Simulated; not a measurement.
# Amorphous As2Se3: valence band and core levels, part 4 of 7

Aim: make a small model of amorphous As2Se3 and see how disorder spreads its core levels and valence spectrum.

DFT, PBE, plane-wave PAW, scalar-relativistic; PAW set soft_1.

So far. Step 4 (Dynamics at 880 K): Beyond half the shortest lattice vector, 5.0 Å, g(r) counts periodic images.

## 5. Dynamics at 300 K

A short run with the thermostat set to 300 K, starting from rest and too brief to equilibrate, lets it settle further; the cutoff and mesh are cut down, since only a plausible structure is wanted.

Input file input.yaml:

```yaml
crystal:
  lattice:
    - [9.9238207262, 0.0, 0.0]
    - [0.0, 9.9238207262, 0.0]
    - [0.0, 0.0, 9.9238207262]
  atoms:
    - { symbol: As, position: [0.5136882839, 1.1092417871, 0.6429993338] }
    - { symbol: As, position: [0.2969867662, 0.4066439898, 0.9113089581] }
    - { symbol: As, position: [-0.1702432038, 0.9673796824, 0.7860045189] }
    - { symbol: As, position: [0.553150392, 0.439325176, 0.3723715866] }
    - { symbol: As, position: [0.1645577335, 0.5127284957, 0.6049496635] }
    - { symbol: As, position: [0.4750774041, 0.9827888616, 0.100400211] }
    - { symbol: As, position: [0.0652164309, 0.6810127232, -0.0013532377] }
    - { symbol: As, position: [0.835405195, 0.6948277496, 0.6032399885] }
    - { symbol: As, position: [0.5770205492, 0.3807207285, 0.0944360317] }
    - { symbol: As, position: [0.0861175581, 0.0281715466, 0.9036399418] }
    - { symbol: As, position: [0.7511122073, 0.2368269014, 0.6127712973] }
    - { symbol: As, position: [0.3699115493, 0.5951634196, 0.7264564956] }
    - { symbol: As, position: [0.3453658873, 0.2688859795, 0.3029643206] }
    - { symbol: As, position: [0.7556752929, 0.6766753684, 0.2831057634] }
    - { symbol: Se, position: [0.7022772612, 0.6624282155, 1.044483554] }
    - { symbol: Se, position: [-0.0094724248, 1.1864205514, 0.5687821724] }
    - { symbol: Se, position: [0.5199299154, 0.4517843228, 0.638458167] }
    - { symbol: Se, position: [-0.1983796522, 0.4341552261, 0.0590082385] }
    - { symbol: Se, position: [0.2902704651, 0.5430429701, 1.0956117168] }
    - { symbol: Se, position: [0.4978468086, 0.674168749, 0.3593549131] }
    - { symbol: Se, position: [0.5433047833, 0.9805609897, 0.4298379335] }
    - { symbol: Se, position: [0.253925022, 0.8489312336, -0.1279223172] }
    - { symbol: Se, position: [0.5593127077, 0.9113306065, 0.7688744488] }
    - { symbol: Se, position: [0.0577283509, 0.4060124064, 0.8117896683] }
    - { symbol: Se, position: [-0.0583744476, 0.2072515517, 0.3331227539] }
    - { symbol: Se, position: [0.2765382053, 0.1014006819, 0.4878501073] }
    - { symbol: Se, position: [0.0724662519, 0.7400418165, 0.6335189213] }
    - { symbol: Se, position: [0.7715591496, 0.8998279699, 0.3902791486] }
    - { symbol: Se, position: [0.6507152239, 0.1568084341, 0.131088018] }
    - { symbol: Se, position: [-0.1127244115, -0.1065699026, 1.0330563354] }
    - { symbol: Se, position: [0.7615524229, 0.1846265613, 0.8389490468] }
    - { symbol: Se, position: [1.1048556273, 0.3686239902, 0.2854984391] }
    - { symbol: Se, position: [0.0598706951, 0.7436032351, 0.2499726455] }
    - { symbol: Se, position: [0.8310537041, 0.507189175, 0.4590944042] }
    - { symbol: Se, position: [0.286857208, 0.1320463595, 0.1042592462] }
kpoints:
  mp_grid: { grid: [1, 1, 1] }
scf:
  occupations: { method: fermi_dirac, width: 0.1 }
  n_extra_bands: 23
hamiltonian:
  xc: pbe
  pseudopotentials: { kind: paw, paw: { folder: soft_1 } }
output:
  forces: true
basis:
  ecutwfc: 320
md:
  timestep: 2.5
  n_steps: 264
  ensemble: nvt_langevin
  temperature: 300
  seed: 1
```

Run with:

```bash
> dft run input.yaml --threads 8 --pin off --max-ram 23552MiB --backend cpu --events-out ev --progress --plain --runs-dir out
```

Numbers of over 12 decimals in the logs are rounded to 6 here.

Log:

```text
[...]
Crystal: 35 atoms, lattice volume = 977.320 Å³
Basis set: ecut = 320 eV, 12797 PW (Γ), exchange–correlation on 120×120×120 points (8 copies of the dense FFT grid, shifted against one another)
Bands: 296, of which v1, the nominal top of the filled ones, is band 273 counted from 1 (272 counted from 0)
Symmetry: 1 space group operations
k-points: 1
[...]
SCF iter   1: F=—  HF=-182838.231618 eV  |F-HF|=—  |Δ(HF+E_count)|=         —  Δρ=3.35e-2  dr2=4.66e1  ethr=3.10e-3  ⟨swp⟩=5.0  Hψ=1044  notcnv=0
[...]
SCF iter  12: F=-182830.974019 eV  HF=-182830.974019 eV  |F-HF|=8.06e-9  |Δ(HF+E_count)|=  5.24e-10  Δρ=7.33e-7  dr2=1.18e-8  ethr=6.41e-12  ⟨swp⟩=5.0  Hψ=1107  notcnv=0
SCF 1 converged in 12 iterations: F = -182830.974019 eV  dr2 = 1.18e-8
[...]
md step     0: t =     0.00 fs  T =     0.0 K  F+E_penalty+E_count = -182830.97401873 eV  E_kin = 0.000000 eV  (12 SCF iters)
[...]
SCF iter   6: F=-182830.989634 eV  HF=-182830.989634 eV  |F-HF|=3.67e-9  |Δ(HF+E_count)|=   2.68e-9  Δρ=4.86e-7  dr2=4.89e-9  ethr=6.41e-12  ⟨swp⟩=4.0  Hψ=978  notcnv=0
SCF 2 converged in 6 iterations: F = -182830.989634 eV  dr2 = 4.89e-9
md step     1: t =     2.50 fs  T =    18.0 K  F+E_penalty+E_count = -182830.98963434 eV  E_kin = 0.081237 eV  (6 SCF iters)
[...]
SCF iter   6: F=-182831.035472 eV  HF=-182831.035472 eV  |F-HF|=2.37e-8  |Δ(HF+E_count)|=   2.45e-8  Δρ=1.24e-6  dr2=3.26e-8  ethr=6.41e-12  ⟨swp⟩=4.0  Hψ=1184  notcnv=0
SCF 3 converged in 6 iterations: F = -182831.035472 eV  dr2 = 3.26e-8
md step     2: t =     5.00 fs  T =    44.3 K  F+E_penalty+E_count = -182831.03547174 eV  E_kin = 0.200465 eV  (6 SCF iters)
[... from here on, the SCF cycles and remarks between the steps are left out ...]
md step     3: t =     7.50 fs  T =    72.5 K  F+E_penalty+E_count = -182831.10671358 eV  E_kin = 0.328125 eV  (7 SCF iters)
md step     4: t =    10.00 fs  T =   105.4 K  F+E_penalty+E_count = -182831.20188307 eV  E_kin = 0.476912 eV  (7 SCF iters)
md step     5: t =    12.50 fs  T =   128.6 K  F+E_penalty+E_count = -182831.31897436 eV  E_kin = 0.581772 eV  (6 SCF iters)
md step     6: t =    15.00 fs  T =   184.3 K  F+E_penalty+E_count = -182831.45551882 eV  E_kin = 0.833843 eV  (6 SCF iters)
md step     7: t =    17.50 fs  T =   224.8 K  F+E_penalty+E_count = -182831.60610586 eV  E_kin = 1.017055 eV  (5 SCF iters)
md step     8: t =    20.00 fs  T =   264.7 K  F+E_penalty+E_count = -182831.76378778 eV  E_kin = 1.197587 eV  (5 SCF iters)
md step     9: t =    22.50 fs  T =   294.8 K  F+E_penalty+E_count = -182831.92213430 eV  E_kin = 1.333668 eV  (5 SCF iters)
md step    10: t =    25.00 fs  T =   297.7 K  F+E_penalty+E_count = -182832.07287643 eV  E_kin = 1.346638 eV  (7 SCF iters)
md step    11: t =    27.50 fs  T =   308.1 K  F+E_penalty+E_count = -182832.21287560 eV  E_kin = 1.393916 eV  (6 SCF iters)
md step    12: t =    30.00 fs  T =   333.1 K  F+E_penalty+E_count = -182832.34280083 eV  E_kin = 1.506803 eV  (5 SCF iters)
md step    13: t =    32.50 fs  T =   361.0 K  F+E_penalty+E_count = -182832.46478313 eV  E_kin = 1.633302 eV  (6 SCF iters)
md step    14: t =    35.00 fs  T =   381.2 K  F+E_penalty+E_count = -182832.57680518 eV  E_kin = 1.724593 eV  (6 SCF iters)
md step    15: t =    37.50 fs  T =   371.3 K  F+E_penalty+E_count = -182832.67310568 eV  E_kin = 1.679876 eV  (5 SCF iters)
md step    16: t =    40.00 fs  T =   376.0 K  F+E_penalty+E_count = -182832.75108808 eV  E_kin = 1.700982 eV  (5 SCF iters)
md step    17: t =    42.50 fs  T =   396.7 K  F+E_penalty+E_count = -182832.81216441 eV  E_kin = 1.794756 eV  (5 SCF iters)
md step    18: t =    45.00 fs  T =   396.1 K  F+E_penalty+E_count = -182832.85784024 eV  E_kin = 1.791904 eV  (5 SCF iters)
md step    19: t =    47.50 fs  T =   398.7 K  F+E_penalty+E_count = -182832.88936107 eV  E_kin = 1.803731 eV  (5 SCF iters)
md step    20: t =    50.00 fs  T =   405.0 K  F+E_penalty+E_count = -182832.90986061 eV  E_kin = 1.832264 eV  (7 SCF iters)
md step    21: t =    52.50 fs  T =   396.4 K  F+E_penalty+E_count = -182832.92174331 eV  E_kin = 1.793429 eV  (5 SCF iters)
md step    22: t =    55.00 fs  T =   378.6 K  F+E_penalty+E_count = -182832.92443862 eV  E_kin = 1.712957 eV  (5 SCF iters)
md step    23: t =    57.50 fs  T =   373.0 K  F+E_penalty+E_count = -182832.91851060 eV  E_kin = 1.687517 eV  (5 SCF iters)
md step    24: t =    60.00 fs  T =   362.7 K  F+E_penalty+E_count = -182832.90675583 eV  E_kin = 1.640808 eV  (5 SCF iters)
md step    25: t =    62.50 fs  T =   357.7 K  F+E_penalty+E_count = -182832.89295738 eV  E_kin = 1.618084 eV  (5 SCF iters)
md step    26: t =    65.00 fs  T =   349.0 K  F+E_penalty+E_count = -182832.88203292 eV  E_kin = 1.579096 eV  (5 SCF iters)
md step    27: t =    67.50 fs  T =   358.1 K  F+E_penalty+E_count = -182832.87623007 eV  E_kin = 1.620162 eV  (5 SCF iters)
md step    28: t =    70.00 fs  T =   336.7 K  F+E_penalty+E_count = -182832.87542032 eV  E_kin = 1.523194 eV  (5 SCF iters)
md step    29: t =    72.50 fs  T =   334.6 K  F+E_penalty+E_count = -182832.88213504 eV  E_kin = 1.513637 eV  (5 SCF iters)
md step    30: t =    75.00 fs  T =   350.4 K  F+E_penalty+E_count = -182832.89462720 eV  E_kin = 1.585340 eV  (7 SCF iters)
md step    31: t =    77.50 fs  T =   325.3 K  F+E_penalty+E_count = -182832.91039258 eV  E_kin = 1.471744 eV  (6 SCF iters)
md step    32: t =    80.00 fs  T =   346.0 K  F+E_penalty+E_count = -182832.93150375 eV  E_kin = 1.565444 eV  (5 SCF iters)
md step    33: t =    82.50 fs  T =   335.7 K  F+E_penalty+E_count = -182832.95739045 eV  E_kin = 1.518935 eV  (5 SCF iters)
md step    34: t =    85.00 fs  T =   332.1 K  F+E_penalty+E_count = -182832.98504779 eV  E_kin = 1.502254 eV  (5 SCF iters)
md step    35: t =    87.50 fs  T =   354.2 K  F+E_penalty+E_count = -182833.01092691 eV  E_kin = 1.602441 eV  (5 SCF iters)
md step    36: t =    90.00 fs  T =   357.9 K  F+E_penalty+E_count = -182833.03124568 eV  E_kin = 1.619032 eV  (5 SCF iters)
md step    37: t =    92.50 fs  T =   367.2 K  F+E_penalty+E_count = -182833.04821611 eV  E_kin = 1.661034 eV  (6 SCF iters)
md step    38: t =    95.00 fs  T =   334.6 K  F+E_penalty+E_count = -182833.06443787 eV  E_kin = 1.513904 eV  (5 SCF iters)
md step    39: t =    97.50 fs  T =   336.5 K  F+E_penalty+E_count = -182833.07764123 eV  E_kin = 1.522326 eV  (6 SCF iters)
[...]
md step    80: t =   200.00 fs  T =   338.2 K  F+E_penalty+E_count = -182833.50292258 eV  E_kin = 1.530230 eV  (9 SCF iters)
md step    81: t =   202.50 fs  T =   353.9 K  F+E_penalty+E_count = -182833.51972800 eV  E_kin = 1.601051 eV  (6 SCF iters)
md step    82: t =   205.00 fs  T =   349.4 K  F+E_penalty+E_count = -182833.53007126 eV  E_kin = 1.580587 eV  (5 SCF iters)
md step    83: t =   207.50 fs  T =   338.9 K  F+E_penalty+E_count = -182833.53616641 eV  E_kin = 1.533377 eV  (6 SCF iters)
md step    84: t =   210.00 fs  T =   322.1 K  F+E_penalty+E_count = -182833.53816175 eV  E_kin = 1.457184 eV  (6 SCF iters)
md step    85: t =   212.50 fs  T =   328.2 K  F+E_penalty+E_count = -182833.53968329 eV  E_kin = 1.484725 eV  (5 SCF iters)
md step    86: t =   215.00 fs  T =   310.3 K  F+E_penalty+E_count = -182833.54685465 eV  E_kin = 1.403730 eV  (6 SCF iters)
md step    87: t =   217.50 fs  T =   330.2 K  F+E_penalty+E_count = -182833.56374874 eV  E_kin = 1.493888 eV  (6 SCF iters)
md step    88: t =   220.00 fs  T =   323.5 K  F+E_penalty+E_count = -182833.58295903 eV  E_kin = 1.463549 eV  (6 SCF iters)
md step    89: t =   222.50 fs  T =   301.5 K  F+E_penalty+E_count = -182833.60156022 eV  E_kin = 1.364063 eV  (6 SCF iters)
md step    90: t =   225.00 fs  T =   297.4 K  F+E_penalty+E_count = -182833.62442228 eV  E_kin = 1.345296 eV  (9 SCF iters)
SCF iter   1: F=—  HF=-182833.652668 eV  |F-HF|=—  |Δ(HF+E_count)|=         —  Δρ=8.42e-5  dr2=5.76e-5  ethr=1.34e-7  ⟨swp⟩=4.0  Hψ=955  notcnv=0
[...]
SCF iter   6: F=-182833.652625 eV  HF=-182833.652625 eV  |F-HF|=1.27e-8  |Δ(HF+E_count)|=   1.20e-8  Δρ=7.60e-7  dr2=1.57e-8  ethr=6.41e-12  ⟨swp⟩=5.0  Hψ=1116  notcnv=0
SCF 92 converged in 6 iterations: F = -182833.652625 eV  dr2 = 1.57e-8
md step    91: t =   227.50 fs  T =   316.5 K  F+E_penalty+E_count = -182833.65262518 eV  E_kin = 1.432022 eV  (6 SCF iters)
SCF iter   1: F=—  HF=-182833.684392 eV  |F-HF|=—  |Δ(HF+E_count
```

Elapsed: 10 min, on 8 threads of Arm Neoverse V1, shared host; peak memory 1.1 GiB; 75 min of CPU time.

Rows from the run:

```csv
time (fs),T (K),potential (meV/atom)
0.0,0,0.0
45.0,396,-53.8
87.5,354,-58.2
132.5,280,-56.0
175.0,319,-67.2
220.0,324,-74.5
265.0,403,-78.2
307.5,361,-82.8
352.5,336,-83.7
395.0,314,-78.2
440.0,250,-78.8
485.0,317,-79.8
527.5,354,-88.7
572.5,274,-88.2
615.0,262,-91.7
660.0,335,-95.7
```

Mean square displacement at the end: As 0.17 Å², Se 0.22 Å².

Positions (Å) and forces (eV/Å) at 660.0 fs:

```xyz
35
Lattice="9.924 0.000 0.000 0.000 9.924 0.000 0.000 0.000 9.924" Properties=species:S:1:pos:R:3:forces:R:3 pbc="T T T"
As    5.211   10.818    6.034   -0.047    0.083    0.142
As    2.875    4.143    8.613    0.156    0.299    0.006
As   -1.678    9.709    8.105    0.380   -0.289   -0.327
As    5.620    4.257    4.155    0.234    0.160   -0.165
As    1.096    5.140    5.960   -0.034   -0.537    0.291
As    5.144    9.682    1.173   -0.967   -0.363    0.001
As    0.753    6.682    0.136   -0.066   -0.209   -0.334
As    7.820    7.009    5.818   -0.748    0.075    0.378
As    5.495    3.672    1.041    0.021    0.462    0.125
As    0.791    0.410    8.825   -0.345   -0.347    0.065
As    7.472    2.359    5.981    0.115   -0.209    0.516
As    3.209    6.118    7.072    0.149   -0.499   -0.148
As    3.372    2.341    3.012   -0.509   -0.299   -0.466
As    8.040    6.788    2.576   -0.763   -0.247   -0.243
Se    7.490    6.624    9.826    0.016    0.642   -0.057
Se   -0.069   11.697    5.764    0.014   -0.262    0.548
Se    5.352    4.797    6.491   -0.461    0.243    0.705
Se   -2.152    4.453    0.533   -0.241   -0.583    0.221
Se    2.806    5.476   10.674    0.385   -0.091   -0.146
Se    5.033    6.150    2.914   -0.047   -0.162   -0.157
Se    4.747    9.303    4.077    0.022   -0.050    0.179
Se    2.359    8.311   -0.807   -0.113    0.231   -0.138
Se    5.315    9.045    7.522   -0.001    0.004    0.120
Se    0.475    4.118    8.262   -0.087    0.068   -0.566
Se   -0.308    1.905    3.486    0.385    0.339   -1.036
Se    2.518    0.541    4.462    0.274    0.028   -0.191
Se    0.246    7.389    5.989    0.674    0.462    0.301
Se    7.512    8.763    4.046    0.088    0.145   -0.278
Se    6.629    1.551    1.425    0.344    0.408    0.351
Se   -0.941   -0.352   10.372    0.554   -0.050    0.289
Se    7.446    2.029    8.405   -0.318    0.365   -0.782
Se   11.225    3.643    2.770   -0.438   -0.400    0.042
Se    0.511    7.082    2.516    0.429    0.260    0.432
Se    8.116    4.871    4.641    0.285   -0.116   -0.298
Se    2.934    0.745    0.996    0.661    0.440    0.620
```

From the last frames. Table of pair distribution g(r) by r; read off at these points:

```csv
r (Å),Se–Se,Se–As,As–As
0.04,0,0,0
0.19,0,0,0
0.34,0,0,0
0.49,0,0,0
0.71,0,0,0
0.86,0,0,0
1.01,0,0,0
1.16,0,0,0
1.31,0,0,0
1.46,0,0,0
1.61,0,0,0
1.76,0,0,0
1.99,0,0,0
2.14,0,0,0
2.29,1.57,0.0842,0
2.44,0.0989,8.98,0
2.59,0,2.17,2.37
2.74,0,0.294,0
2.89,0,0.635,0
3.11,1.15,2.09,0
3.26,0.828,0.828,0.870
3.34,1.74,1.07,0.950
3.41,1.36,0.757,0.909
3.49,2.22,0.761,0
3.56,1.99,1.01,2.08
3.71,1.92,1.38,0.768
3.79,2.58,0.584,1.11
3.86,1.50,0.621,3.46
4.01,1.86,1.01,0
4.24,0.524,1.10,0.516
4.39,1.22,0.664,1.65
4.54,0.485,0.385,0.514
4.69,0.696,0.742,0.722
4.84,0.502,0.791,1.02
4.99,0.544,0.461,0.904
5.14,1.43,1.52,1.20
5.29,0.925,0.710,1.42
5.51,1.86,1.71,1.48
5.66,1.38,1.33,0.990
5.81,0.992,1.11,0.626
5.96,0.744,1.33,0.893
```

Beyond half the shortest lattice vector, 5.0 Å, g(r) counts periodic images.

This step gave:

| Quantity | Value |
| --- | --- |
| free energy | -182834.3252 eV |
| energy at zero smearing | -182834.2088 eV |
| smearing term TS | 0.2328 eV |
| Fermi energy | 6.542 eV |
| gap by band count | 0.2293 eV |

(Continued in part 5 of 7.)

[Logs are printed without paths, hosts, clocks, repeated set-up lines and the standing remarks that a program may print on its own settings, such as how far it seeks lower states.]

[Hosts, paths, dates, database ids (printed as entryN), source tags and the programs' standing remarks are cut or masked in the printed files.]

[Maps of the electrostatic potential energy from the program leave out the sawtooth potential of an applied field or a dipole correction, so their vacuum need not be flat; work functions include it.]
